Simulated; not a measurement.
# Simulated STM of 1T-CoClI, 2 layers, AA

What would an STM show on 1T-CoClI, 2 layers, AA at several biases?

Program: an electronic-structure code. Level of theory: plane-wave DFT, r2SCAN-D4, built-in PAW, in the first sound run; inputs show where later runs differ. Results are calculated unless marked as measured.

**1. The structure**

The cell holds 6 atoms: 2 I, 2 Co and 2 Cl. Its edges and angles: a = 3.585 Å, b = 3.585 Å, c = 47.359 Å, α = 90.0°, β = 90.0°, γ = 120.0°. Vacuum lies along c.

**2. Relaxing the slab**

The starting cell is a guess, so the in-plane lattice and the atoms are relaxed first, with the slab cut off from its images along the normal.

Contents of input.yaml:

```yaml
crystal:
  lattice:
    - [3.585201, 0.0, 0.0]
    - [-1.7926005, 3.1048751437, 0.0]
    - [0.0, 0.0, 47.3586452893]
  atoms:
    - { symbol: I, position: [0.6666666667, 0.3333333333, 0.4138631897] }
    - { symbol: Co, position: [0.0, 0.0, 0.4473290003], spin: 3.0 }
    - { symbol: Cl, position: [0.3333333333, 0.6666666667, 0.4662152498] }
    - { symbol: I, position: [0.6666666667, 0.3333333333, 0.5337847502] }
    - { symbol: Co, position: [0.0, 0.0, 0.5672505607], spin: 3.0 }
    - { symbol: Cl, position: [0.3333333333, 0.6666666667, 0.5861368103] }
  periodic: [true, true, false]
magnetization:
  spin_polarized: true
kpoints:
  mp_grid: { grid: [9, 9, 1] }
hamiltonian:
  xc: r2scan
  dispersion: d4
scf:
  occupations: { method: fermi_dirac, width: 0.05 }
  convergence: { dr2_threshold: 1.0e-09 }
relax:
  f_tol: 0.015
  max_steps: 90
  cell: {}
output:
  write_potential: true
  write_density: true
  volumetric_format: npy
```

Launch:

```
$ dft run input.yaml --threads 4 --pin off --max-ram 12288MiB --backend cpu --events-out ev --progress --plain --runs-dir out
```

Numbers of over 12 decimals in the logs are rounded to 6 here.

The program printed:

```text
Warning: relax.cell: scf.convergence.dr2_threshold = 1e-9 eV is looser than the 1.81963532748e-10 eV advised for a relaxation that steers and ends on the stress (1e-10 eV for each atom of the cell: 6, times the square of relax.cell.stress_2d_tol = 0.05 N/m over 18.2 Å (the atoms' height at the walk's start and 5 Å past either face), 2.754e-2 GPa, over a crystal's default 0.05). What an SCF threshold leaves in a stress goes as its square root, and in the free energy as the threshold itself, and one threshold admits the most on a small cell: [figures from the program's tests cut] Set scf.convergence.dr2_threshold to 1.81963532748e-10 eV or tighter. [rest of the remark cut]
Engine: dft, aarch64-unknown-linux-gnu
Pseudopotentials: kind: paw
Pseudopotential: I, paw, valence charge 17, recommended cutoff 500 eV (meta_gga), I.paw
Pseudopotential: Co, paw, valence charge 17, recommended cutoff 500 eV (meta_gga), Co.paw
Pseudopotential: Cl, paw, valence charge 7, recommended cutoff 500 eV (meta_gga), Cl.paw
Functional definition: r2SCAN
  parameter k0 = 0.174
  parameter k1 = 0.065
  parameter a1 = 4.9479
  exchange = r2scan_x(k0 = k0, k1 = k1, a1 = a1)
  correlation = r2scan_c
Crystal: 6 atoms, lattice volume = 527.178 Å³
Basis set: ecut = 500 eV, 13565 PW (Γ), exchange–correlation on 108×108×1440 points (64 copies of the dense FFT grid, shifted against one another)
Bands: 53, of which v1, the nominal top of the filled ones, is band 41 counted from 1 (40 counted from 0)
Symmetry: 6 space group operations
Space group: P3m1 (ITA 156), of the structure as read, at distance tolerance 8.1e-5 Å
Magnetic group: BNS 156.49 (UNI 1279), of the structure as read, at distance tolerance 8.1e-5 Å
k-points: 12 of 81 (time reversal used)
Non-local potential: I, projectors of the file, l = 0: 2, l = 1: 2, l = 2: 2, l = 3: 2
Non-local potential: Co, projectors of the file, l = 0: 3, l = 1: 2, l = 2: 3, l = 3: 1
Non-local potential: Cl, projectors of the file, l = 0: 2, l = 1: 2, l = 2: 2
PAW form: soft (Blöchl's): semilocal exchange-correlation on the pseudo side does not see the compensation charge
PAW frozen core: I, regenerated for the run's functional (the file was generated under x = pbe(κ = 0.804, μ = 0.219515), c = pbe(β = 0.066725))
PAW frozen core: Co, regenerated for the run's functional (the file was generated under x = pbe(κ = 0.804, μ = 0.219515), c = pbe(β = 0.066725))
PAW frozen core: Cl, regenerated for the run's functional (the file was generated under x = pbe(κ = 0.804, μ = 0.219515), c = pbe(β = 0.066725))
PAW one-centre angular grid: I, 590 points (default); XC on 160 Gauss nodes
PAW one-centre angular grid: Co, 590 points (default); XC on 160 Gauss nodes
PAW one-centre angular grid: Cl, 302 points (default); XC on 160 Gauss nodes
Initial density: superposition of atomic densities (neutral atoms: chi_scale 0, normalization atom)
Starting moments: Σ|m| = 6 μB on 2 of 6 sites
Initial wavefunctions: pseudopotential atomic-orbital guess
Functional: x = r2scan, c = r2scan; τ floored in thin density (d = 2e-4 eV/Å³)
iter 1 solved again at ethr=9.30e-4 eV; its pass at ethr=3.10e-3 eV (dr2=7.63e-1 eV) is discarded
SCF iter   1: F=—  HF=-27484.971394 eV  |F-HF|=—  |Δ(HF+E_count)|=         —  Δρ=1.18e-2 (↑7.42e-3 ↓1.18e-2)  dr2=7.58e-1  dr2_τ=3.96e-2  dr2_m=2.20e-1  M=5.983 μB ∫|m|=6.035 μB  β_m=1.00  ethr=9.30e-4  ⟨swp⟩=4.6  Hψ=12569  notcnv=0
Mixer restart at iter 1: flushing history
preconditioner: auto → LDOS  [metal: Δε(μ)=0.047 eV  Ē_g=11.188 eV  σ=0.050 eV  W_gap=0.23  n_scr=30 (ndim 8)  ℏωp=11.0 eV  f_vac=0.749  D(μ)=7.24/eV (n_scr^D=22)]
spin=Collinear: LDOS preconditioning applied to the charge; magnetization (m = ρ↑ − ρ↓) channel mixes plain (no charge-response kernel on spin).
SCF iter   2: F=—  HF=-27486.235340 eV  |F-HF|=—  |Δ(HF+E_count)|=    1.26e0  Δρ=6.37e-3 (↑4.71e-3 ↓6.37e-3)  dr2=2.86e-1  dr2_τ=6.02e-3  dr2_m=1.36e-2  M=5.979 μB ∫|m|=6.107 μB  β_m=1.00  ethr=9.25e-4  ⟨swp⟩=3.8  Hψ=3329  notcnv=0  defer=107  κ⁻¹=1.0e0(r=1)
SCF iter   3: F=—  HF=-27488.723519 eV  |F-HF|=—  |Δ(HF+E_count)|=         —  Δρ=1.58e-2 (↑4.98e-3 ↓1.58e-2)  dr2=7.78e-1  dr2_τ=1.21e-2  dr2_m=2.20e-1  M=5.998 μB ∫|m|=6.163 μB  β_m=1.00  ethr=3.49e-4  ⟨swp⟩=4.4  Hψ=2891  notcnv=0  defer=141  κ⁻¹=1.0e0(r=1)
SCF iter   4: F=—  HF=-27488.423699 eV  |F-HF|=—  |Δ(HF+E_count)|=   3.00e-1  Δρ=1.47e-2 (↑1.94e-3 ↓1.47e-2)  dr2=1.05e0  dr2_τ=8.44e-3  dr2_m=2.57e-1  M=5.637 μB ∫|m|=5.777 μB  β_m=1.00  ethr=6.10e-5  ⟨swp⟩=4.5  Hψ=3523  notcnv=0  defer=138  κ⁻¹=1.0e0(r=1)
SCF iter   5: F=—  HF=-27488.379150 eV  |F-HF|=—  |Δ(HF+E_count)|=   4.45e-2  Δρ=3.01e-3 (↑3.01e-3 ↓2.52e-3)  dr2=2.01e-1  dr2_τ=4.30e-3  dr2_m=1.41e-3  M=5.709 μB ∫|m|=5.867 μB  β_m=1.00  ethr=6.10e-5  ⟨swp⟩=4.1  Hψ=3210  notcnv=0  defer=138  κ⁻¹=5.1e-1(r=2)
SCF iter   6: F=—  HF=-27488.378573 eV  |F-HF|=—  |Δ(HF+E_count)|=         —  Δρ=1.24e-3 (↑1.24e-3 ↓7.17e-4)  dr2=3.15e-2  dr2_τ=2.46e-4  dr2_m=6.22e-4  M=5.762 μB ∫|m|=5.910 μB  β_m=1.00  ethr=6.10e-5  ⟨swp⟩=3.0  Hψ=2356  notcnv=0  defer=142  κ⁻¹=5.1e-1(r=2)
SCF iter   7: F=—  HF=-27488.391450 eV  |F-HF|=—  |Δ(HF+E_count)|=   1.29e-2  Δρ=5.77e-4 (↑5.77e-4 ↓5.64e-4)  dr2=7.33e-3  dr2_τ=8.91e-5  dr2_m=5.67e-5  M=5.786 μB ∫|m|=5.930 μB  β_m=1.00  ethr=3.84e-5  ⟨swp⟩=2.0  Hψ=2115  notcnv=0  defer=142  κ⁻¹=1.1e-2(r=3)
SCF iter   8: F=—  HF=-27488.399323 eV  |F-HF|=—  |Δ(HF+E_count)|=   7.87e-3  Δρ=3.42e-4 (↑2.97e-4 ↓3.42e-4)  dr2=9.01e-4  dr2_τ=3.73e-5  dr2_m=2.46e-5  M=5.802 μB ∫|m|=5.941 μB  β_m=1.00  ethr=8.94e-6  ⟨swp⟩=3.0  Hψ=2605  notcnv=0  defer=142  κ⁻¹=1.0e-3(r=4)
SCF iter   9: F=—  HF=-27488.401610 eV  |F-HF|=—  |Δ(HF+E_count)|=   2.29e-3  Δρ=1.95e-4 (↑1.83e-4 ↓1.95e-4)  dr2=2.90e-4  dr2_τ=8.26e-6  dr2_m=9.20e-6  M=5.807 μB ∫|m|=5.945 μB  β_m=1.00  ethr=1.10e-6  ⟨swp⟩=2.8  Hψ=2453  notcnv=0  defer=142  κ⁻¹=1.2e-4(r=5)
SCF iter  10: F=—  HF=-27488.402696 eV  |F-HF|=—  |Δ(HF+E_count)|=   1.09e-3  Δρ=7.94e-5 (↑7.01e-5 ↓7.94e-5)  dr2=6.56e-5  dr2_τ=1.46e-6  dr2_m=1.07e-6  M=5.812 μB ∫|m|=5.949 μB  β_m=1.00  ethr=3.53e-7  ⟨swp⟩=3.0  Hψ=2510  notcnv=0  defer=142  κ⁻¹=3.8e-5(r=6)
SCF iter  11: F=—  HF=-27488.402895 eV  |F-HF|=—  |Δ(HF+E_count)|=   1.99e-4  Δρ=3.64e-5 (↑2.41e-5 ↓3.64e-5)  dr2=2.01e-5  dr2_τ=2.02e-7  dr2_m=8.87e-7  M=5.814 μB ∫|m|=5.951 μB  β_m=1.00  ethr=8.00e-8  ⟨swp⟩=3.1  Hψ=2612  notcnv=0  defer=142  κ⁻¹=3.7e-6(r=7)
[...]
SCF iter  17: F=—  HF=-27490.096209 eV  |F-HF|=—  |Δ(HF+E_count)|=   5.20e-8  Δρ=1.84e-6 (↑1.84e-6 ↓7.75e-7)  dr2=9.36e-9  dr2_τ=2.49e-10  dr2_m=5.40e-9  M=-0.000 μB ∫|m|=6.105 μB  β_m=0.30  ethr=1.87e-11  ⟨swp⟩=3.0  Hψ=2563  notcnv=0  defer=119  κ⁻¹=1.8e-7(r=8)
SCF iter  18: F=—  HF=-27490.096209 eV  |F-HF|=—  |Δ(HF+E_count)|=   2.69e-8  Δρ=3.99e-7 (↑3.99e-7 ↓3.28e-7)  dr2=8.09e-10  dr2_τ=1.52e-11  dr2_m=5.39e-10  M=-0.000 μB ∫|m|=6.105 μB  β_m=0.30  ethr=1.14e-11  ⟨swp⟩=3.0  Hψ=2543  notcnv=0  defer=119  κ⁻¹=3.0e-6(r=8)
iter 19 met the thresholds in force, and the SCF goes on: an eigenvalue changes by 4.34 meV, over its tolerance of 1.14 meV (output.eigenvalues, Limitations)
SCF iter  19: F=-27490.096209 eV  HF=-27490.096209 eV  |F-HF|=8.00e-10  |Δ(HF+E_count)|=   1.49e-9  Δρ=3.27e-7 (↑3.27e-7 ↓2.51e-7)  dr2=4.21e-10  dr2_τ=1.34e-11  dr2_m=3.49e-10  M=-0.000 μB ∫|m|=6.105 μB  β_m=0.39  ethr=1.00e-12  ⟨swp⟩=26.1  Hψ=11380  notcnv=0  κ⁻¹=1.2e-6(r=8)
iter 20 met the thresholds in force, and the SCF goes on: an eigenvalue changes by 3.31 meV, over its tolerance of 1.09 meV (output.eigenvalues, Limitations)
SCF iter  20: F=-27490.096209 eV  HF=-27490.096209 eV  |F-HF|=4.87e-10  |Δ(HF+E_count)|=  9.02e-10  Δρ=1.76e-7 (↑1.76e-7 ↓9.42e-8)  dr2=2.26e-10  dr2_τ=2.22e-12  dr2_m=5.70e-11  M=-0.000 μB ∫|m|=6.105 μB  β_m=1.00  ethr=1.00e-12  ⟨swp⟩=9.2  Hψ=7957  notcnv=0
Mixer restart at iter 20: flushing history
SCF iter  21: F=-27490.096209 eV  HF=-27490.096209 eV  |F-HF|=4.69e-10  |Δ(HF+E_count)|=  3.42e-10  Δρ=5.31e-8 (↑5.31e-8 ↓3.84e-8)  dr2=9.76e-12  dr2_τ=1.39e-13  dr2_m=1.02e-11  M=-0.000 μB ∫|m|=6.105 μB  ethr=1.00e-12  ⟨swp⟩=10.3  Hψ=7772  notcnv=0
the search or the solves at the SCF's close seem to have found levels that the self-consistency loop had missed (the run counts 1). By its estimate they hold under 1e-12 electrons; where the run keeps them, the occupations were computed again with them
WARN: the starting moments were not kept: 1 of 2 ended reversed and 1 kept their direction, counting a site from 0.1 μB. The largest reversed, site 4 (counted from 0, in the order of the report's site_moments_mub), started with +3.0 μB and closes at -2.5e0 μB in its sphere. The net magnetisation is 4.1e-7 μB in size, at most 0.1 of the 6 μB that the starting moments add up to as vectors. The SCF closed on another mag [...]
SCF 9 converged in 21 iterations: F = -27490.096209 eV  dr2 = 9.76e-12
  greatest PAW one-centre occupation: 1.007 electrons in one spin orbital (limit 2), on the Co atom at site 1 (counted from 0), in its partial waves of l = 1
relax step   9: F+E_penalty+E_count = -27490.09620924 eV  Δ(F+E_penalty+E_count) = -1.114e-2 eV  max|allowed force component| = 1.032e-2 eV/Å  Δτ_max = 0.0000 Å  P = +0.017 N/m  Ω = 595.516 Å³  fix = [c, alpha, beta]  reactions: c +0.000 N/m  stress off target by 1.69e-2 N/m on what of the cell is left free  SCF on the basis re-selected at this cell (its energy is not comparable with the rows above)  (21 SCF iters)
basis re-selected at this cell: Δ(F+E_penalty+E_count) = -1.114e-2 eV, ΔP = +0.022 N/m vs the last step. This SCF's site moments differ from that step's: atom 1 holds +2.542 μB against -2.543 μB, the step's +2.543 μB with every moment reversed (atoms counted from 0, in the order in which the result lists its site moments). The energy, moments, forces and stress of the walk's end are this SCF's, and so is, where the r [...]
WARN: The output density's exchange-correlation potential varies sharply where the density is thin. Do not read a vacuum level from v_tot or v_xc, or from such a field of the output density. On a cell that repeats whose density bears no net charge and no dipole along the vacuum's axis use v_es (v_loc + v_h of the components); under efield.dipole_correction with no amplitude use v_es + v_field, which holds any externa [...]
SCF converged after 21 iterations
Stability not checked: this state was not tested for a lower state beside it, because the mixer in use, unlike msr1, does not test its closes by its own steps (another_mixer; see scf.mixing.algorithm and scf.lower_state_search)
an eigenvalue changed by more than its tolerance at an iteration that met the thresholds in force, so the SCF went on 2 times, its first undamped step at iteration 20: the last check found none over its tolerance
Magnetization: -0.0000 μB (41.0000 up, 41.0000 down)
Absolute magnetization: 6.1016 μB (∫|ρ↑−ρ↓|, with the PAW one-centre terms)
Spin contamination: 3.0115 ħ² per cell (⟨S²⟩ above its minimum at these occupations)
Per-site moments (μB) at R_I (Å): [(0.169503, 1.137366), (2.541516, 1.029970), (0.120928, 1.029970), (-0.166804, 1.137148), (-2.544373, 1.031030), (-0.122212, 1.031030)]
Free energy (F): -27490.096209 eV
Harris-Foulkes:  -27490.096209 eV  (|F-HF|=4.69e-10)
Internal energy: -27490.095561 eV  (E = F + TS)
E sigma→0 (E₀):  -27490.095885 eV
Entropy (-TS):   -0.000648 eV (-0.108 meV/atom)
Fermi energy:    -5.489015 eV
--- Per-component energies (eV) ---
  E_band       = -2743.653434
  E_kinetic    = 1584.685490
  E_local      = -401301.190194  (includes V_loc(G=0)·N_el)
  E_nonlocal   = 813.444867
  E_hartree    = 199484.366765
  E_xc         = -756.032646
  E_vxc        = -993.504721  (∫ρ·V_xc dr)
  E_paw        = -14068.971944  (= ΣΔE_a)
  E_vpaw       = -1874.042125  (= ΣTr[D̂ρ^β])
  E_aug_tail   = 0.000079  (compensation charges beyond the density's cutoff)
  E_vtau       = 58.219993  (kinetic-family band-sum trace: ∫τ·v_τ [+ j·A + Jᵃ·Aᵃ] dr)
  E_ewald      = 186754.834235
  E_disp       = -0.515092  (pairwise vdW)
  E_core_change = -0.717120  (= ΣΔE_core)
  E_smearing   = -0.000648  (= −TS)
  E_closure    = 0.000000  (closes the sum)
  Σ components = -27490.096209   (vs F -27490.096209, Δ=0.00e0)
--- Forces (eV/Å), atoms counted from 1 ---
  atom   1  I     -0.00000000    -0.00000000     0.00012198
  atom   2  Co    -0.00000000    -0.00000000    -0.00134499
  atom   3  Cl     0.00000000     0.00000000     0.01031635
  atom   4  I     -0.00000000    -0.00000000    -0.00768354
  atom   5  Co    -0.00000000    -0.00000000    -0.00159966
  atom   6  Cl     0.00000000     0.00000000     0.00018043
  max |Σ_I F_I| component: 9.43e-6 eV/Å
--- 2D stress c σ (N/m, compression-positive) ---
        0.016856       0.000000      -0.000000
        0.000000       0.016856      -0.000000
       -0.000000      -0.000000       0.000000
  P = ½ c Tr σ = 0.0169 N/m
--- Band table (eV; the first three rows and the last of 24) ---
  k-point 0 ↑: bands = [... 37 lower, -6.3482, -6.3482, -6.0539, -6.0539, -4.7241, -3.4650, -3.4650, -2.2914, ... 8 higher]
  k-point 1 ↑: bands = [... 37 lower, -6.6808, -6.6376, -6.3119, -6.1631, -4.6488, -3.7308, -3.5421, -1.9030, ... 8 higher]
  k-point 2 ↑: bands = [... 37 lower, -7.3229, -6.8392, -6.3788, -6.2657, -4.6203, -3.9682, -3.6856, -1.3177, ... 8 higher]
  k-point 11 ↓: bands = [... 37 lower, -7.3195, -7.0108, -6.8347, -6.5531, -5.2214, -4.5604, -4.1144, -1.0906, ... 8 higher]
  the weakly bound empty levels are not read free of the cell's end (no_gap_told)
--- Relaxed structure (8 steps of the walk, 8 accepted, 1 SCFs on fresh bases) ---
  F+E_penalty+E_count = -27490.09620924 eV   max|allowed force component| = 1.032e-2 eV/Å   (the final SCF, on the basis selected at the relaxed cell)
  cell:  # Å, volume = 595.5156 Å³
    - [3.810497, 0, 0]
    - [-1.905248, 3.299987, 0]
    - [0, 0, 47.3586452893]
  atoms:
    - { symbol: I, position: [0.666667, 0.333333, 0.404941] }
    - { symbol: Co, position: [0, 0, 0.440036] }
    - { symbol: Cl, position: [0.333333, 0.666667, 0.464971] }
    - { symbol: I, position: [0.666667, 0.333333, 0.536476] }
    - { symbol: Co, position: [0, 0, 0.571553] }
    - { symbol: Cl, position: [0.333333, 0.666667, 0.596603] }
```

Run time: 13 min. Hardware: 4 threads of Arm Neoverse V1, shared host; peak memory 2.9 GiB.

Step by step:

```
step  energy less that of the first step (eV)  largest force component (eV/Å)  volume (Å³)
   1                                   0.0000                          2.7562       527.18
   2                                  -1.1378                          1.0936       540.91
   3                                  -1.5436                          0.7419       571.09
   4                                  -1.6511                          0.3940       600.97
   5                                  -1.6729                          0.2214       592.66
   6                                  -1.6814                          0.0702       593.93
   7                                  -1.6814                          0.0578       596.60
   8                                  -1.6821                          0.0028       595.52
  9*                                  -1.6933                          0.0103       595.52
```

Relaxation steps marked * repeat the geometry before them on a plane-wave basis chosen anew for their cell, so energy and pressure can jump there.

The run keeps the 6 symmetry operations that it works with, so distortions that break them were not tested.

```
cell as run  before  after  change
      a (Å)   3.585  3.810  +6.3 %
      b (Å)   3.585  3.810  +6.3 %
```

The atoms that moved most (Å, along periodic axes as changes of fractional coordinates times the final cell, across vacuum about the mean position):

```
atom     dx     dy      dz  length
 Cl6  0.000  0.000   0.496   0.496
  I1  0.000  0.000  -0.423   0.423
 Co2  0.000  0.000  -0.345   0.345
 Co5  0.000  0.000   0.204   0.204
  I4  0.000  0.000   0.127   0.127
 Cl3  0.000  0.000  -0.059   0.059
```

Final coordinates:

```cif
data_structure
_symmetry_space_group_name_H-M 'P 1'
_symmetry_Int_Tables_number 1
_cell_length_a 3.8105
_cell_length_b 3.8105
_cell_length_c 47.3586
_cell_angle_alpha 90.000
_cell_angle_beta 90.000
_cell_angle_gamma 120.000
_cell_volume 595.52
loop_
_atom_site_label
_atom_site_type_symbol
_atom_site_fract_x
_atom_site_fract_y
_atom_site_fract_z
_atom_site_occupancy
I1 I 0.66667 0.33333 0.40494 1
Co2 Co 0.00000 0.00000 0.44004 1
Cl3 Cl 0.33333 0.66667 0.46497 1
I4 I 0.66667 0.33333 0.53648 1
Co5 Co 0.00000 0.00000 0.57155 1
Cl6 Cl 0.33333 0.66667 0.59660 1
```

This step gave:

```
energy at zero smearing : -27490.0959 eV
site moments            : 0.1695, 2.542, 0.1209, -0.1668, -2.544, -0.1222 μB
```

Site moment by atom:

```
atom  site moment (μB)
  I1              0.17
 Co2              2.54
 Cl3              0.12
  I4             -0.17
 Co5             -2.54
 Cl6             -0.12
```

The lattice constant a goes from 3.585 to 3.810 Å.

(Continued in part 2 of 5.)

[Logs are printed without paths, hosts, clocks, repeated set-up lines and the standing remarks that a program may print on its own settings, such as how far it seeks lower states.]

[Hosts, paths, dates, database ids (printed as entryN), source tags and the programs' standing remarks are cut or masked in the printed files.]
